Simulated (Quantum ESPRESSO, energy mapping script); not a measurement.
**TiClO monolayer: energy mapping under PBE+U (3.45 eV), QE, GBRV (strain in the plane to area × 0.9)**

Wanted: the magnetic order of TiClO monolayer, its couplings and an estimate of its ordering temperature, by PBE+U (3.45 eV), QE, GBRV.

Program: Quantum ESPRESSO 7.5. Level of theory: PBE with U = 3.45 eV on Ti d, ortho-atomic projectors; plane waves, U on orthogonalised atomic orbitals unless named otherwise, collinear spin, no spin–orbit coupling. Results are calculated unless marked as measured.

### Step 1. The starting structure

The cell holds 6 atoms: 2 Ti, 2 Cl and 2 O. Its edges and angles: a = 3.207 Å, b = 3.596 Å, c = 20.139 Å, α = 90.0°, β = 90.0°, γ = 90.0°. It derives from TiClO. one layer cut from the bulk crystal, unrelaxed, 15 A of vacuum. Vacuum lies along c.

This cell differs from the given one by: strain in the plane to area × 0.9. Atoms follow the cell and are not relaxed.

A Hubbard U penalises fractional filling of the shell. It raises the cost of virtual hops to the neighbours, so couplings that rest on such hops usually weaken. These runs use Quantum ESPRESSO.

### Step 2. Run 1 (parallel; cell A, 6 atoms)

The parallel order is the zero of energy for this cell and mesh.

The potential files are GBRV's for PBE; pw.x takes the functional from them.

File pw.in:

```
&control
  calculation = 'scf'
  prefix = 'pw'
  outdir = './tmp/'
  pseudo_dir = './pseudo/'
  verbosity = 'low'
/
&system
  ibrav = 0
  nat = 6
  ntyp = 3
  ecutwfc = 45
  ecutrho = 360
  nbnd = 38
  occupations = 'smearing'
  smearing = 'fd'
  degauss = 0.00367493
  nspin = 2
  starting_magnetization(1) = 0.0833
/
&electrons
  conv_thr = 1.5e-08
  electron_maxstep = 120
  mixing_beta = 0.3
  mixing_mode = 'plain'
/
ATOMIC_SPECIES
  Ti 47.8670 Ti.upf
  Cl 35.4500 Cl.upf
  O 15.9990 O.upf
CELL_PARAMETERS angstrom
  3.20654955 0.00000000 0.00000000
  0.00000000 3.59550970 0.00000000
  0.00000000 0.00000000 20.13920000
ATOMIC_POSITIONS crystal
  Ti 0.00000000 0.50000000 0.54864400
  Ti 0.50000000 0.00000000 0.45135600
  Cl 0.50000000 0.50000000 0.62759200
  O 0.50000000 0.50000000 0.47408300
  O 0.00000000 0.00000000 0.52591700
  Cl 0.00000000 0.00000000 0.37240800
K_POINTS automatic
  7 6 1 0 0 0
HUBBARD {ortho-atomic}
U Ti-3d 3.45
```

Started as:

```bash
OMP_NUM_THREADS=1 mpirun -n 4 pw.x -nk 4 -in pw.in > pw.out
```

Log:

```text
Program PWSCF v.7.5 starts
[...]
unit-cell volume          =    1566.8854 (a.u.)^3
     number of atoms/cell      =            6
[...]
number of electrons       =        50.00
     number of Kohn-Sham states=           38
     kinetic-energy cutoff     =      45.0000  Ry
     charge density cutoff     =     360.0000  Ry
     scf convergence threshold =      1.5E-08
[...]
Exchange-correlation= SLA  PW   PBE  PBE
[...]
Hubbard projectors: ortho-atomic
     Hubbard parameters of DFT+U (Dudarev formulation) in eV:
[...]
atomic species   magnetization
[...]
8 Sym. Ops., with inversion, found ( 4 have fractional translation)
[...]
number of k points=    16  Fermi-Dirac smearing, width (Ry)=  0.0037
[...]
Number of occupied Hubbard levels =    2.0000
     Atomic wfc used for Hubbard projectors are orthogonalized
[...]
iteration #  1     ecut=    45.00 Ry     beta= 0.30
[...]
Number of occupied Hubbard levels =    4.3509
[...]
total energy              =    -369.61735441 Ry
     estimated scf accuracy    <       1.28314883 Ry
     total magnetization       =     1.97 Bohr mag/cell
     absolute magnetization    =     2.11 Bohr mag/cell
     iteration #  2     ecut=    45.00 Ry     beta= 0.30
[...]
total energy              =    -369.93140400 Ry
     estimated scf accuracy    <       0.13031592 Ry
     total magnetization       =     2.00 Bohr mag/cell
     absolute magnetization    =     2.14 Bohr mag/cell
     iteration #  3     ecut=    45.00 Ry     beta= 0.30
[...]
total energy              =    -369.95609021 Ry
     estimated scf accuracy    <       0.04162863 Ry
     total magnetization       =     2.00 Bohr mag/cell
     absolute magnetization    =     2.16 Bohr mag/cell
     iteration #  4     ecut=    45.00 Ry     beta= 0.30
[...]
total energy              =    -369.95884014 Ry
     estimated scf accuracy    <       0.04552543 Ry
     total magnetization       =     2.00 Bohr mag/cell
     absolute magnetization    =     2.21 Bohr mag/cell
     iteration #  5     ecut=    45.00 Ry     beta= 0.30
[...]
total energy              =    -369.98513843 Ry
     estimated scf accuracy    <       0.04641048 Ry
     total magnetization       =     2.00 Bohr mag/cell
     absolute magnetization    =     2.21 Bohr mag/cell
     iteration #  6     ecut=    45.00 Ry     beta= 0.30
[...]
total energy              =    -370.01270566 Ry
     estimated scf accuracy    <       0.00889010 Ry
     total magnetization       =     2.00 Bohr mag/cell
     absolute magnetization    =     2.13 Bohr mag/cell
     iteration #  7     ecut=    45.00 Ry     beta= 0.30
[...]
total energy              =    -370.01666665 Ry
     estimated scf accuracy    <       0.00873288 Ry
     total magnetization       =     2.00 Bohr mag/cell
     absolute magnetization    =     2.11 Bohr mag/cell
     iteration #  8     ecut=    45.00 Ry     beta= 0.30
[...]
total energy              =    -370.01665045 Ry
     estimated scf accuracy    <       0.00070763 Ry
     total magnetization       =     2.00 Bohr mag/cell
     absolute magnetization    =     2.13 Bohr mag/cell
     iteration #  9     ecut=    45.00 Ry     beta= 0.30
[...]
total energy              =    -370.01764895 Ry
     estimated scf accuracy    <       0.00139098 Ry
     total magnetization       =     2.00 Bohr mag/cell
     absolute magnetization    =     2.13 Bohr mag/cell
     iteration # 10     ecut=    45.00 Ry     beta= 0.30
[...]
total energy              =    -370.01776408 Ry
     estimated scf accuracy    <       0.00004963 Ry
     total magnetization       =     2.00 Bohr mag/cell
     absolute magnetization    =     2.11 Bohr mag/cell
     iteration # 11     ecut=    45.00 Ry     beta= 0.30
[...]
total energy              =    -370.01780435 Ry
     estimated scf accuracy    <       0.00006452 Ry
     total magnetization       =     2.00 Bohr mag/cell
     absolute magnetization    =     2.11 Bohr mag/cell
     iteration # 12     ecut=    45.00 Ry     beta= 0.30
[...]
total energy              =    -370.01781440 Ry
     estimated scf accuracy    <       0.00001348 Ry
     total magnetization       =     2.00 Bohr mag/cell
     absolute magnetization    =     2.11 Bohr mag/cell
     iteration # 13     ecut=    45.00 Ry     beta= 0.30
[...]
total energy              =    -370.01781817 Ry
     estimated scf accuracy    <       0.00000197 Ry
     total magnetization       =     2.00 Bohr mag/cell
     absolute magnetization    =     2.11 Bohr mag/cell
     iteration # 14     ecut=    45.00 Ry     beta= 0.30
[...]
total energy              =    -370.01781880 Ry
     estimated scf accuracy    <       0.00000035 Ry
[...]
0.000 -0.000 -0.000  0.486 -0.874
      -0.000  0.000  1.000  0.000  0.000
      -0.000  1.000 -0.000  0.000  0.000
       0.000 -0.000 -0.000  0.874  0.486
       1.000  0.000  0.000 -0.000 -0.000
     occupation matrix ns (before diag.):
       0.797 -0.000 -0.000 -0.311  0.000
      -0.000  0.180 -0.000  0.000  0.000
      -0.000 -0.000  0.119  0.000  0.000
      -0.311  0.000  0.000  0.410 -0.000
[...]
SPIN  2
     eigenvalues:
[...]
eigenvectors (columns):
[...]
occupation matrix ns (before diag.):
[...]
------------------------ ATOM    2 ------------------------
     Tr[ns(  2)] (up, down, total) =   1.60556  0.62207  2.22763
     Atomic magnetic moment for atom   2 =   0.98349
     SPIN  1
     eigenvalues:
[...]
eigenvectors (columns):
[...]
occupation matrix ns (before diag.):
[...]
SPIN  2
     eigenvalues:
[...]
eigenvectors (columns):
[...]
occupation matrix ns (before diag.):
       0.082 -0.000 -0.000  0.068  0.000
      -0.000  0.167 -0.000  0.000  0.000
      -0.000 -0.000  0.106  0.000  0.000
       0.068  0.000  0.000  0.178 -0.000
       0.000  0.000  0.000 -0.000  0.089
     Number of occupied Hubbard levels =    4.4553
 ------ SPIN UP ------------
          k = 0.0000 0.0000 0.0000 (  8007 PWs)   bands (ev):
   -57.6067 -57.5592 -34.2073 -34.0760 -33.9328 -33.7885 -33.7265 -33.6983
   -19.7685 -18.8106 -16.0159 -15.9299  -6.5558  -5.9361  -5.7675  -5.0503
    -4.3825  -3.7938  -3.4299  -3.2883  -3.2322  -3.1330  -3.0187  -2.5136
    -1.2321  -1.0837   2.0051   2.8674   3.7644   3.9742   4.1003   4.2280
     4.4207   4.4756   4.9418   4.9634   5.5599   6.2032
          k = 0.0000 0.1486 0.0000 (  8003 PWs)   bands (ev):
   -57.6023 -57.5612 -34.2471 -34.1540 -33.8897 -33.7808 -33.7309 -33.7026
   -19.5287 -18.6550 -15.9708 -15.8889  -6.7700  -5.9583  -5.7868  -5.0523
    -4.4615  -3.9149  -3.8331  -3.6472  -3.3640  -3.2623  -2.9987  -2.7582
    -1.1181  -1.1137   2.5030   2.9948   3.1561   3.2575   4.4243   4.5617
     4.5710   4.5742   5.3163   5.3469   6.0951   6.7345
          k = 0.0000 0.2973 0.0000 (  8002 PWs)   bands (ev):
   -57.5911 -57.5674 -34.3207 -34.2765 -33.8317 -33.7609 -33.7486 -33.7157
   -18.9664 -18.4019 -15.8692 -15.8111  -6.9725  -6.0201  -5.7991  -5.1470
[...]
4.7584   4.9291   5.9692   6.2038   6.7702   7.8186
          k = 0.0000-0.4459 0.0000 (  8018 PWs)   bands (ev):
[...]
4.7643   4.7643   6.8978   6.8978   7.6610   7.6610
          k = 0.1429 0.0000 0.0000 (  8017 PWs)   bands (ev):
[...]
4.4342   4.5558   5.1408   5.3722   5.7039   6.6414
          k = 0.1429 0.1486 0.0000 (  7997 PWs)   bands (ev):
[...]
4.7728   4.9849   5.5434   5.6934   6.2199   7.1726
          k = 0.1429 0.2973 0.0000 (  8016 PWs)   bands (ev):
[...]
4.7827   5.1919   6.2881   6.4800   7.1183   8.0110
          k = 0.1429-0.4459 0.0000 (  8004 PWs)   bands (ev):
[...]
4.8229   4.8229   7.1598   7.1598   7.9594   7.9594
          k = 0.2857 0.0000 0.0000 (  7971 PWs)   bands (ev):
[...]
4.7829   4.8090   5.7846   6.1643   6.5538   7.4428
          k = 0.2857 0.1486 0.0000 (  7993 PWs)   bands (ev):
[...]
5.1427   5.2875   6.1293   6.4428   6.9220   7.9784
          k = 0.2857 0.2973 0.0000 (  7985 PWs)   bands (ev):
[...]
k = 0.2857-0.4459 0.0000 (  7982 PWs)   bands (ev):
[...]
k = 0.4286 0.0000 0.0000 (  7981 PWs)   bands (ev):
[...]
k = 0.4286-0.4459 0.0000 (  7986 PWs)   bands (ev):
[...]
------ SPIN DOWN ----------
[...]
k = 0.0000-0.4459 0.0000 (  8018 PWs)   bands (ev):
[...]
k = 0.1429-0.4459 0.0000 (  8004 PWs)   bands (ev):
[...]
k = 0.2857 0.1486 0.0000 (  7993 PWs)   bands (ev):
[...]
k = 0.2857 0.2973 0.0000 (  7985 PWs)   bands (ev):
[...]
k = 0.2857-0.4459 0.0000 (  7982 PWs)   bands (ev):
[...]
5.7420   5.7420   7.6125   7.6125   8.4296   8.4296
          k = 0.4286 0.0000 0.0000 (  7981 PWs)   bands (ev):
[...]
5.4548   5.6407   7.2103   7.2668   7.9882   8.2601
          k = 0.4286 0.1486 0.0000 (  7963 PWs)   bands (ev):
[...]
5.5376   5.7951   7.5296   7.5693   8.3352   8.6526
          k = 0.4286 0.2973 0.0000 (  7947 PWs)   bands (ev):
[...]
2.9145   2.9301   3.6467   3.6871   4.7987   4.8897   5.0195   5.2278
     5.5890   5.7973   7.5904   7.7610   8.3789   8.6785
          k = 0.4286-0.4459 0.0000 (  7986 PWs)   bands (ev):
   -56.6939 -56.6939 -34.0155 -34.0155 -32.7856 -32.7856 -32.6038 -32.6038
   -18.2820 -18.2820 -15.3568 -15.3568  -6.9156  -6.9156  -5.2493  -5.2493
    -5.0881  -5.0881  -4.5849  -4.5849  -3.8613  -3.8613  -3.4594  -3.4594
     2.9506   2.9506   4.0411   4.0411   4.9487   4.9487   5.1452   5.1452
     5.6856   5.6856   7.2109   7.2109   9.0958   9.0958
     the Fermi energy is     1.0338 ev
!    total energy              =    -370.01781906 Ry
     estimated scf accuracy    <          7.3E-09 Ry
     smearing contrib. (-TS)   =      -0.00000000 Ry
     internal energy E=F+TS    =    -370.01781906 Ry
     The total energy is F=E-TS. E is the sum of the following terms:
     one-electron contribution =   -2678.26929465 Ry
     hartree contribution      =    1343.97934504 Ry
     xc contribution           =     -70.32859578 Ry
     ewald contribution        =    1034.32698141 Ry
     Hubbard energy            =       0.27374492 Ry
     total magnetization       =     2.00 Bohr mag/cell
     absolute magnetization    =     2.11 Bohr mag/cell
     convergence has been achieved in  16 iterations
=------------------------------------------------------------------------------=
   JOB DONE.
=------------------------------------------------------------------------------=
```

Run time: 82 s. Hardware: 4 MPI ranks of Arm Neoverse V2, shared host; peak memory 1.4 GiB.

Spin moment in the sphere by atom:

```
atom  spin moment in the sphere (μB)
 Ti1                           0.642
 Ti2                           0.642
 Cl3                           0.011
  O4                          -0.009
  O5                          -0.009
 Cl6                           0.011
```

The run ends ferromagnetic.

### Step 3. Compensated +− start in cell A (6 atoms)

Reversing part of the moments probes the couplings between the two sets.

Changes to pw.in since step 2:

```diff
@@ -10,6 +10,6 @@
   nat = 6
-  ntyp = 3
+  ntyp = 4
   ecutwfc = 45
   ecutrho = 360
-  nbnd = 38
+  nbnd = 37
   occupations = 'smearing'
@@ -19,2 +19,3 @@
   starting_magnetization(1) = 0.0833
+  starting_magnetization(2) = -0.0833
 /
@@ -27,3 +28,4 @@
 ATOMIC_SPECIES
-  Ti 47.8670 Ti.upf
+  Ti1 47.8670 Ti.upf
+  Ti2 47.8670 Ti.upf
   Cl 35.4500 Cl.upf
@@ -35,4 +37,4 @@
 ATOMIC_POSITIONS crystal
-  Ti 0.00000000 0.50000000 0.54864400
-  Ti 0.50000000 0.00000000 0.45135600
+  Ti1 0.00000000 0.50000000 0.54864400
+  Ti2 0.50000000 0.00000000 0.45135600
   Cl 0.50000000 0.50000000 0.62759200
@@ -44,2 +46,3 @@
 HUBBARD {ortho-atomic}
-U Ti-3d 3.45
+U Ti1-3d 3.45
+U Ti2-3d 3.45
```

Log:

```text
[banner, memory and clock lines left out]
Program PWSCF v.7.5 starts
[...]
unit-cell volume          =    1566.8854 (a.u.)^3
     number of atoms/cell      =            6
[...]
number of electrons       =        50.00
     number of Kohn-Sham states=           37
     kinetic-energy cutoff     =      45.0000  Ry
     charge density cutoff     =     360.0000  Ry
     scf convergence threshold =      1.5E-08
[...]
Exchange-correlation= SLA  PW   PBE  PBE
[...]
Hubbard projectors: ortho-atomic
     Hubbard parameters of DFT+U (Dudarev formulation) in eV:
[...]
atomic species   magnetization
[...]
4 Sym. Ops. (no inversion) found
[...]
number of k points=    16  Fermi-Dirac smearing, width (Ry)=  0.0037
[...]
Number of occupied Hubbard levels =    2.0000
     Atomic wfc used for Hubbard projectors are orthogonalized
[...]
iteration #  1     ecut=    45.00 Ry     beta= 0.30
[...]
Number of occupied Hubbard levels =    4.3726
[...]
total energy              =    -369.61982305 Ry
     estimated scf accuracy    <       1.27613050 Ry
     total magnetization       =     0.00 Bohr mag/cell
     absolute magnetization    =     1.97 Bohr mag/cell
     iteration #  2     ecut=    45.00 Ry     beta= 0.30
[...]
total energy              =    -369.92626684 Ry
     estimated scf accuracy    <       0.12589314 Ry
     total magnetization       =    -0.00 Bohr mag/cell
     absolute magnetization    =     2.11 Bohr mag/cell
     iteration #  3     ecut=    45.00 Ry     beta= 0.30
[...]
total energy              =    -369.94813792 Ry
     estimated scf accuracy    <       0.03556203 Ry
     total magnetization       =     0.00 Bohr mag/cell
     absolute magnetization    =     2.13 Bohr mag/cell
[...]
iteration # 98     ecut=    45.00 Ry     beta= 0.30
[...]
iteration # 99     ecut=    45.00 Ry     beta= 0.30
[...]
iteration #100     ecut=    45.00 Ry     beta= 0.30
[...]
iteration #101     ecut=    45.00 Ry     beta= 0.30
[...]
iteration #102     ecut=    45.00 Ry     beta= 0.30
[...]
iteration #119     ecut=    45.00 Ry     beta= 0.30
[...]
total energy              =    -369.94248502 Ry
     estimated scf accuracy    <       0.00052759 Ry
     total magnetization       =    -0.00 Bohr mag/cell
     absolute magnetization    =     2.19 Bohr mag/cell
     iteration #120     ecut=    45.00 Ry     beta= 0.30
[...]
total energy              =    -369.94285023 Ry
     estimated scf accuracy    <       0.00056693 Ry
     total magnetization       =    -0.00 Bohr mag/cell
     absolute magnetization    =     2.19 Bohr mag/cell
     End of self-consistent calculation
     convergence NOT achieved after 120 iterations: stopping
```

The job ended after 8.5 min (4 MPI ranks; peak memory 1.4 GiB).

No converged result was reached; the numbers in the log don't describe the system.

(Continued in part 2 of 2.)

[Logs and program files are shortened in this print: banners, set-up blocks, solver, clock and traceback lines can be left out without a mark of their own.]

[Logs are printed without paths, hosts, clocks, repeated set-up lines and the standing remarks that a program may print on its own settings, such as how far it seeks lower states.]

[Hosts, paths, dates, database ids (printed as entryN), source tags and the programs' standing remarks are cut or masked in the printed files.]

[Where a cell is said to come from a database of computed structures, the database is the Materials Project.]
